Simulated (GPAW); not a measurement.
# Near-edge structure at the O K edge of wurtzite (ZnO)₁₋ₓ(CdO)ₓ at x = 0.125, part 2 of 3

Aim: the O K edge in wurtzite (ZnO)₁₋ₓ(CdO)ₓ at x = 0.125, one member of a composition series.

GPAW 26.7.0; X-ray absorption from dipole matrix elements to empty bands, plane-wave PAW LDA.

So far. Step 3 (The field without a hole): The mesh shows a gap of 0.45 eV. The excited electron is kept all the same, so that all members of the series, with or without a gap, are treated alike.

### Step 5. Spectrum with XCH, O atom 2

The holes are 5.3 Å apart. In GPAW the data set carries the hole's charge, so charge=0 means a charged cell and charge=-1 a neutral one. The excited electron is kept in the cell, where it fills the lowest empty states and screens the hole. After the field has converged, empty bands are computed with the density fixed and the dipole matrix elements are summed.

The absorber has 1 Zn at 1.99 Å and 3 Zn at 2.00 Å (tetrahedral).

File xas.py:

```python
import numpy as np
from ase import Atoms
from ase.parallel import parprint, paropen
from gpaw import GPAW, PW, FermiDirac, Mixer, MixerDif, setup_paths
from gpaw.test import gen
setup_paths.insert(0, '.')
gen('O', name='fch1s', xcname='LDA', corehole=(1, 0, 1), write_xml=True)
from gpaw.mpi import world
world.barrier()

atoms = Atoms('ZnOZnOZnOZnOZnOCdOZnOZnO',
    cell=[[6.6025, 0, 0],
     [0, 5.717933, 0],
     [0, 0, 5.288625]],
    scaled_positions=[[0.9992337, 0.0013362, 0.9984338],
     [0.9994337, 0.3316514, 0.1221671],
     [0.0000595, 0.3320667, 0.498164],
     [0.9991593, 0.0054792, 0.6206744],
     [0.242809, 0.50506, 0.9994242],
     [0.2472149, 0.8352655, 0.1223491],
     [0.2426024, 0.8337783, 0.4991387],
     [0.2294714, 0.5126525, 0.6273996],
     [0.4993259, 0.9918767, 0.0000747],
     [0.4990807, 0.3336881, 0.0811913],
     [0.5003115, 0.3324619, 0.50275],
     [0.4991144, 0.9677123, 0.6261982],
     [0.7553709, 0.5043217, 0.9999486],
     [0.7511069, 0.8350125, 0.1223034],
     [0.7554902, 0.8336513, 0.4991025],
     [0.7707865, 0.512937, 0.6279379]],
    pbc=True)
atoms.calc = calc = GPAW(legacy_gpaw=True, mode=PW(500, force_complex_dtype=True), xc='LDA', setups={1: 'fch1s'},
    kpts={'size': (3, 3, 3), 'gamma': True}, occupations=FermiDirac(0.04),
    charge=-1, mixer=Mixer(0.1, 5, 50), maxiter=150,
    convergence={'density': 0.0001, 'eigenstates': 1e-6}, txt='scf.txt')
energy = atoms.get_potential_energy() + calc.get_reference_energy()
ef = calc.get_fermi_level()
out = dict(energy=energy, fermi=ef, forces=atoms.get_forces().tolist())
parprint(f'all-electron energy {energy:.4f} eV, Fermi level {ef:.4f} eV')
ev = np.array([[calc.get_eigenvalues(k, s) for k in range(len(calc.get_ibz_k_points()))] for s in range(calc.get_number_of_spins())])
out['homo'], out['lumo'], out['counts'] = ev[ev < ef].max(), ev[ev > ef].min(), sorted(set((ev < ef).sum((0, 2)).tolist()))
out['filled'] = (ev[:, 0] < ef).sum(1).tolist()

from ase.units import Ha
from gpaw.xas import dipole_matrix_elements
nb = int(calc.get_number_of_electrons() / 2) + 104
top, nb = nb, nb + 8 + nb // 12
nscf = calc.fixed_density(kpts={'size': (4, 4, 4), 'gamma': True}, nbands=nb,
    convergence={'bands': top, 'eigenstates': 5e-3}, maxiter=60, txt='nscf.txt')
cell = atoms.cell.array
ops = [cell.T @ U.T @ np.linalg.inv(cell.T) for U in nscf.wfs.kd.symmetry.op_scc]
filled = [72]  # bands filled in the ground state, by spin
E = np.arange(-6, 30, 0.1)
fwhm = np.interp(E, [4, 25], [0.9, 3.5])
Y, X, zero, highest = 0, 0, 1e9, 1e9
for spin in range(nscf.get_number_of_spins()):
    wfs = nscf.wfs
    mine = wfs.bd.get_slice()  # this rank's bands
    A = dipole_matrix_elements(wfs.setups[1])
    eps = np.zeros((wfs.kd.nibzkpts, nb))
    d = np.zeros((3, A.shape[1], wfs.kd.nibzkpts, nb), complex)
    for kpt in wfs.kpt_u:
        if kpt.s == spin and 1 in kpt.P_ani:
            eps[kpt.k, mine] = kpt.eps_n * Ha
            d[:, :, kpt.k, mine] = (kpt.weight * wfs.nspins / 2) ** 0.5 * np.inner(A, kpt.P_ani[1])
    world.sum(eps)
    world.sum(d)
    T = np.einsum('amkn,bmkn->abkn', d, d.conj()).real
    T = sum(np.einsum('ai,ijkn,bj->abkn', R, T, R) for R in ops) / len(ops)
    empty = np.ones_like(eps, bool) & (np.arange(nb) >= filled[spin])
    zero, highest = min(zero, eps[empty].min()), min(highest, eps[:, top - 1].min())
    lines = [(eps, T, empty)] if spin == 0 else lines + [(eps, T, empty)]
for eps, T, empty in lines:
    f = np.einsum('aakn->akn', T).reshape(3, -1)
    x = eps.ravel() - zero
    w = np.interp(x, E, fwhm) / 2.35482
    g = np.exp(-0.5 * ((E[:, None] - x) / w) ** 2) / (w * (2 * np.pi) ** 0.5)
    Y = Y + (f * empty.ravel()) @ g.T
    X = X + (f * ~empty.ravel()) @ g.T
out.update(E=E.round(2).tolist(), xas=Y.tolist(), xes=X.tolist(), zero=zero, valid=highest - zero, nk=len(eps), nb=nb)
for i in range(0, len(E), 10):
    parprint(f'{E[i]:7.2f}', *(f'{v:10.3e}' for v in Y[:, i]))
import json
with paropen('out.json', 'w') as f:
    json.dump(out, f)
```

Run with:

```
$ OMP_NUM_THREADS=1 mpirun -n 4 gpaw python xas.py
```

Numbers of over 12 decimals in the logs are rounded to 6 here.

The log of the run:

```text
Input parameters:
  charge: -1
  convergence: {density: 0.0001,
                eigenstates: 1e-06}
  kpts: {gamma: True,
         size: (3, 3, 3)}
  maxiter: 150
  mixer: {backend: pulay,
          beta: 0.1,
          method: separate,
          nmaxold: 5,
          weight: 50}
  mode: {ecut: 500.0,
         force_complex_dtype: True,
         name: pw}
  occupations: {fixmagmom: False,
                name: fermi-dirac,
                width: 0.04}
  setups: {1: fch1s}

Initialize ...

[... PAW data sets ...]

Reference energy: -509223.876400  # eV

Spin-paired calculation

[... convergence settings ...]
Symmetries present (total): 1
  [... symmetry matrices ...]

27 k-points: 3 x 3 x 3 Monkhorst-Pack grid
14 k-points in the irreducible part of the Brillouin zone
       k-points in crystal coordinates                weights
   0:     0.00000000    0.00000000    0.00000000          1/27
   1:     0.00000000    0.00000000    0.33333333          2/27
   2:     0.00000000    0.33333333   -0.33333333          2/27
   3:     0.00000000    0.33333333    0.00000000          2/27
   4:     0.00000000    0.33333333    0.33333333          2/27
   5:     0.33333333   -0.33333333   -0.33333333          2/27
   6:     0.33333333   -0.33333333    0.00000000          2/27
   7:     0.33333333   -0.33333333    0.33333333          2/27
   8:     0.33333333    0.00000000   -0.33333333          2/27
   9:     0.33333333    0.00000000    0.00000000          2/27
          ...
  13:     0.33333333    0.33333333    0.33333333          2/27

Wave functions: Plane wave expansion
  Cutoff energy: 500.000 eV
  Number of coefficients (min, max): 5047, 5094
  Pulay-stress correction: 0.000000 eV/Ang^3 (de/decut=0.000000)
  Using FFTW library
  Wavefunction extrapolation:
    Improved wavefunction reuse through dual PAW basis

Occupation numbers: Fermi-Dirac:
  width: 0.0400  # eV

Eigensolver
   Davidson(niter=2)

Densities:
  Coarse grid: 35*30*28 grid
  Fine grid: 70*60*56 grid
  Total Charge: 0.000000

Density mixing:
  Method: separate
  Backend: pulay
  Linear mixing parameter: 0.1
  old densities: 5
  Width of damping distribution: 1.1
  Damping of long wavelength oscillations: 50

[... Hamiltonian set-up ...]
Number of atoms: 16
Number of atomic orbitals: 104
Number of bands in calculation: 91
Number of valence electrons: 145
Bands to converge: occupied

... initialized

Initializing position-dependent things.

Density initialized from atomic densities
Creating initial wave functions:
  91 bands from LCAO basis set

Positions:
   0 Zn     6.597441    0.007640    5.280342    ( 0.0000,  0.0000,  0.0000)
   1 O      6.598761    1.896360    0.646096    ( 0.0000,  0.0000,  0.0000)
   2 Zn     0.000393    1.898735    2.634603    ( 0.0000,  0.0000,  0.0000)
   3 O      6.596949    0.031330    3.282514    ( 0.0000,  0.0000,  0.0000)
   4 Zn     1.603146    2.887899    5.285580    ( 0.0000,  0.0000,  0.0000)
   5 O      1.632236    4.775992    0.647059    ( 0.0000,  0.0000,  0.0000)
   6 Zn     1.601782    4.767488    2.639757    ( 0.0000,  0.0000,  0.0000)
[...]
13 O      4.959183    4.774546    0.646817    ( 0.0000,  0.0000,  0.0000)
  14 Zn     4.988124    4.766762    2.639566    ( 0.0000,  0.0000,  0.0000)
  15 O      5.089118    2.932939    3.320928    ( 0.0000,  0.0000,  0.0000)

Unit cell:
           periodic     x           y           z      points  spacing
  1. axis:    yes    6.602500    0.000000    0.000000    35     0.1886
  2. axis:    yes    0.000000    5.717933    0.000000    30     0.1906
  3. axis:    yes    0.000000    0.000000    5.288625    28     0.1889

  Lengths:   6.602500   5.717933   5.288625
  Angles:   90.000000  90.000000  90.000000

Effective grid spacing dv^(1/3) = 0.1894

iter:   1  -111.799931
iter:   2  -105.857726   -0.40  -1.07
iter:   3   -98.867120   -0.41  -1.18
iter:   4   -98.800521   -1.03  -1.46
iter:   5   -98.698524   -1.92  -1.57
iter:   6   -98.464273   -2.01  -2.06
iter:   7   -98.433736   -2.91  -2.43
iter:   8   -98.434295c  -3.88  -2.68
iter:   9   -98.433303c  -4.24  -2.85
iter:  10   -98.431830c  -4.09  -2.99
iter:  11   -98.431741c  -5.09  -3.46
iter:  12   -98.431591c  -5.38  -3.51
iter:  13   -98.431570c  -6.21c -3.93
iter:  14   -98.431566c  -6.75c -4.14c

Converged after 14 iterations.

Dipole moment: (0.679376, 9.502290, -7.668345) |e|*Ang

Energy contributions relative to reference atoms: (reference = -509223.876400)

Kinetic:       +145.816367
Potential:     -130.947611
External:        +0.000000
XC:            -113.016626
Entropy (-ST):   -0.010224
Local:           -0.278585
SIC:             +0.000000
--------------------------
Free energy:    -98.436678
Extrapolated:   -98.431566

Showing only first 2 kpts
 Kpt  Band  Eigenvalues  Occupancy
  0    70      3.44637    2.00000
  0    71      3.47971    2.00000
  0    72      3.70227    2.00000
  0    73      7.94251    0.00000

  1    70      3.32946    2.00000
  1    71      3.36071    2.00000
  1    72      5.33269    2.00000
[...]
Fermi level: 5.92246

No gap
No difference between direct/indirect transitions

Forces in eV/Ang:
  0 Zn   -0.00650   -1.78439   -0.58986
  1 O     0.00377   -0.07100   -0.02419
  2 Zn   -0.00452    0.03580    1.76289
  3 O     0.00351    0.41481    0.06805
  4 Zn    1.63286    0.91973   -0.63440
  5 O    -0.39892   -0.01579   -0.03295
  6 Zn    0.23477    0.09300    0.08171
[...]
13 O     0.40218   -0.01474   -0.02870
 14 Zn   -0.22108    0.09857    0.08296
 15 O     0.46214   -0.17802    0.11108
Scalar-relativistic atomic LDA calculation for O (Oxygen, Z=8)
Core hole in 1s state (1s occupation: 1.0)
300 radial gridpoints.
|------------------------------------------------|
|------------------------------------------------|
[... the atom generator's iteration count ...]

Energy contributions:
-------------------------
Kinetic:      +54.046737
XC:            -5.876031
Potential:   -102.458324
-------------------------
Total:        -54.287618

state      eigenvalue         ekin         rmax
-----------------------------------------------
1s^1.0 :   -21.731873    30.611423        0.127
2s^2.0 :    -1.594915     4.066245        0.801
2p^4.0 :    -1.067100     3.825706        0.682
-----------------------------------------------
(units: Bohr and Hartree)

Generating PAW setup
Kinetic energy of the core from tauc = 30.636371
Cutoffs:
rc(s)=1.300
rc(p)=1.130
rc(d)=1.170
rc(vbar)=1.300
rc(comp)=1.260
rc(nct)=1.300

Kinetic energy of the core states: 30.611423
Charge: 1.0
Core electrons: 1.0
Valence electrons: 6.0
Pseudo-core charge: 0.000198
Shape function alpha=6.299
Pseudo-electron charge 5.280306
state    eigenvalue         norm
--------------------------------
2s(2) :    -1.594915     1.065643
*s    :    -0.594915
2p(4) :    -1.067100     0.787205
*p    :    -0.067100
*d    :     0.000000
--------------------------------

Diagonalizing with gridspacing h=0.050

state   all-electron     PAW
-------------------------------
2s:      -1.594915    -1.596334
2p:      -1.067100    -1.073375
*d:                   -0.060686
*f:                   -0.013559
-------------------------------
all-electron energy -509322.3080 eV, Fermi level 5.9225 eV
[...]
27.00  6.254e-05  6.745e-05  8.870e-05
  28.00  5.126e-05  5.496e-05  7.983e-05
  29.00  4.509e-05  4.642e-05  6.193e-05
```

Elapsed: 3.5 min, on 4 MPI ranks of Arm Neoverse V2, shared host; peak memory 0.59 GiB; 14 min of CPU time.

The O K spectrum, O atom 2, excited-electron core hole (neutral cell) (energy from the bottom of the conduction band, which holds the excited electron; intensity scaled to a mean of 1 over the first 20 eV):

```
E (eV)  isotropic  ε ∥ x  ε ∥ y  ε ∥ z
 -2.00       0.00   0.00   0.00   0.00
 -1.25       0.00   0.00   0.00   0.00
 -0.50       0.00   0.00   0.00   0.00
  0.25       0.01   0.01   0.01   0.00
  1.00       0.07   0.08   0.08   0.06
  1.75       0.20   0.25   0.18   0.18
  2.50       0.43   0.56   0.41   0.32
  3.25       0.91   0.98   0.88   0.87
  4.00       1.38   1.29   1.63   1.23
  4.75       1.89   1.98   1.97   1.71
  5.50       2.12   2.06   2.13   2.17
  6.25       2.95   2.88   2.95   3.00
  7.00       3.18   3.53   3.26   2.74
  7.75       2.11   2.00   2.28   2.06
  8.50       1.04   0.75   1.07   1.32
  9.25       0.92   0.53   0.76   1.48
 10.00       0.96   0.71   0.70   1.47
 10.75       0.88   0.94   0.72   0.97
 11.50       0.91   1.15   0.92   0.66
 12.25       0.97   1.22   1.16   0.53
 13.00       0.89   1.04   1.14   0.50
 13.75       0.69   0.74   0.81   0.53
 14.50       0.53   0.52   0.50   0.58
 15.25       0.46   0.41   0.35   0.62
 16.00       0.42   0.34   0.29   0.62
 16.75       0.41   0.32   0.30   0.61
 17.50       0.45   0.37   0.37   0.60
 18.25       0.53   0.46   0.48   0.64
 19.00       0.64   0.59   0.60   0.74
 19.75       0.76   0.73   0.70   0.86
 20.50       0.86   0.86   0.80   0.92
 21.25       0.93   0.98   0.90   0.91
 22.00       0.98   1.08   1.03   0.83
 22.75       1.04   1.20   1.18   0.74
 23.50       1.12   1.33   1.34   0.71
 24.25       1.22   1.42   1.46   0.79
 25.00       1.30   1.43   1.49   0.99
 25.75       1.33   1.33   1.41   1.25
 26.50       1.29   1.17   1.26   1.45
 27.25       1.19   1.00   1.08   1.49
 28.00       1.05   0.86   0.93   1.35
 28.75       0.90   0.78   0.81   1.12
 29.50       0.79   0.73   0.73   0.91
```

Main maxima below 24 eV (height): 6.8 eV (3.25), 9.8 eV (0.97) and 12.3 eV (0.97). A K edge sees empty p states on the absorber.

The total-energy difference is 534.63 eV. One term is added: -8.83 eV, since the hole is spin-paired here and a spin-polarised one costs that much less in the free atom (computed apart). The photon energy is then 525.80 eV. The functional leaves an error in such absolute values: in the free atom LDA prices this hole 4.1 eV below PBE (computed apart), and PBE is itself good to a few eV.

### Step 6. Cell without a hole, the energy reference

The absorbing element, whose data set is made anew, changes for the next run, so it gets a reference energy of its own.

File scf.py:

```python
import numpy as np
from ase import Atoms
from ase.parallel import parprint, paropen
from gpaw import GPAW, PW, FermiDirac, Mixer, MixerDif, setup_paths
from gpaw.test import gen
setup_paths.insert(0, '.')
gen('Zn', name='nch1s', xcname='LDA', corehole=(1, 0, 0), write_xml=True)
from gpaw.mpi import world
world.barrier()

atoms = Atoms('ZnOZnOZnOZnOZnOCdOZnOZnO',
    cell=[[6.6025, 0, 0],
     [0, 5.717933, 0],
     [0, 0, 5.288625]],
    scaled_positions=[[0.9992337, 0.0013362, 0.9984338],
     [0.9994337, 0.3316514, 0.1221671],
     [0.0000595, 0.3320667, 0.498164],
     [0.9991593, 0.0054792, 0.6206744],
     [0.242809, 0.50506, 0.9994242],
     [0.2472149, 0.8352655, 0.1223491],
     [0.2426024, 0.8337783, 0.4991387],
     [0.2294714, 0.5126525, 0.6273996],
     [0.4993259, 0.9918767, 0.0000747],
     [0.4990807, 0.3336881, 0.0811913],
     [0.5003115, 0.3324619, 0.50275],
     [0.4991144, 0.9677123, 0.6261982],
     [0.7553709, 0.5043217, 0.9999486],
     [0.7511069, 0.8350125, 0.1223034],
     [0.7554902, 0.8336513, 0.4991025],
     [0.7707865, 0.512937, 0.6279379]],
    pbc=True)
atoms.calc = calc = GPAW(legacy_gpaw=True, mode=PW(500, force_complex_dtype=True), xc='LDA', setups={0: 'nch1s'},
    kpts={'size': (3, 3, 3), 'gamma': True}, occupations=FermiDirac(0.02),
    charge=0, mixer=Mixer(0.1, 5, 50), maxiter=150,
    convergence={'density': 0.0001, 'eigenstates': 1e-6}, txt='scf.txt')
energy = atoms.get_potential_energy() + calc.get_reference_energy()
ef = calc.get_fermi_level()
out = dict(energy=energy, fermi=ef, forces=atoms.get_forces().tolist())
parprint(f'all-electron energy {energy:.4f} eV, Fermi level {ef:.4f} eV')
ev = np.array([[calc.get_eigenvalues(k, s) for k in range(len(calc.get_ibz_k_points()))] for s in range(calc.get_number_of_spins())])
out['homo'], out['lumo'], out['counts'] = ev[ev < ef].max(), ev[ev > ef].min(), sorted(set((ev < ef).sum((0, 2)).tolist()))
out['filled'] = (ev[:, 0] < ef).sum(1).tolist()
import json
with paropen('out.json', 'w') as f:
    json.dump(out, f)
```

Run with:

```
$ OMP_NUM_THREADS=1 mpirun -n 4 gpaw python scf.py
```

The log of the run:

```text
Input parameters:
  convergence: {density: 0.0001,
                eigenstates: 1e-06}
  kpts: {gamma: True,
         size: (3, 3, 3)}
  maxiter: 150
  mixer: {backend: pulay,
          beta: 0.1,
          method: separate,
          nmaxold: 5,
          weight: 50}
  mode: {ecut: 500.0,
         force_complex_dtype: True,
         name: pw}
  occupations: {fixmagmom: False,
                name: fermi-dirac,
[...]
*s    :     0.771506
4p(0) :    -0.045217     1.008310
*p    :     0.954783
3d(10):    -0.383140     0.154691
*d    :     0.616860
--------------------------------

Diagonalizing with gridspacing h=0.050

state   all-electron     PAW
-------------------------------
4s:      -0.228494    -0.228671
4p:      -0.045217    -0.045275
3d:      -0.383140    -0.383726
*f:                    0.072913
-------------------------------
all-electron energy -509856.9432 eV, Fermi level 3.6935 eV
[key lines of the parts left out:]
Converged after 12 iterations.
Dipole moment: (0.664325, 9.643516, -7.485698) |e|*Ang
Free energy:    -82.400106
Fermi level: 3.69354
```

The job ended after 46 s (4 MPI ranks; peak memory 0.33 GiB).

Reference energy: -509856.943 eV with the cores included.

[end of part 2 of 3]

[Banner, clock and machine lines of the logs are left out without a mark of their own.]

[Logs are printed without paths, hosts, clocks, repeated set-up lines and the standing remarks that a program may print on its own settings, such as how far it seeks lower states.]

[Hosts, paths, dates, database ids (printed as entryN), source tags and the programs' standing remarks are cut or masked in the printed files.]

[Lists of maxima count a maximum above −3 eV only where it reaches 4 % of the highest in the window and stands out from its surroundings by 2 % of it (1.5 % where it reaches 55 %); shoulders and weaker maxima are passed over, and of the rest the first, up to two pre-edge ones and the few strongest are named.]
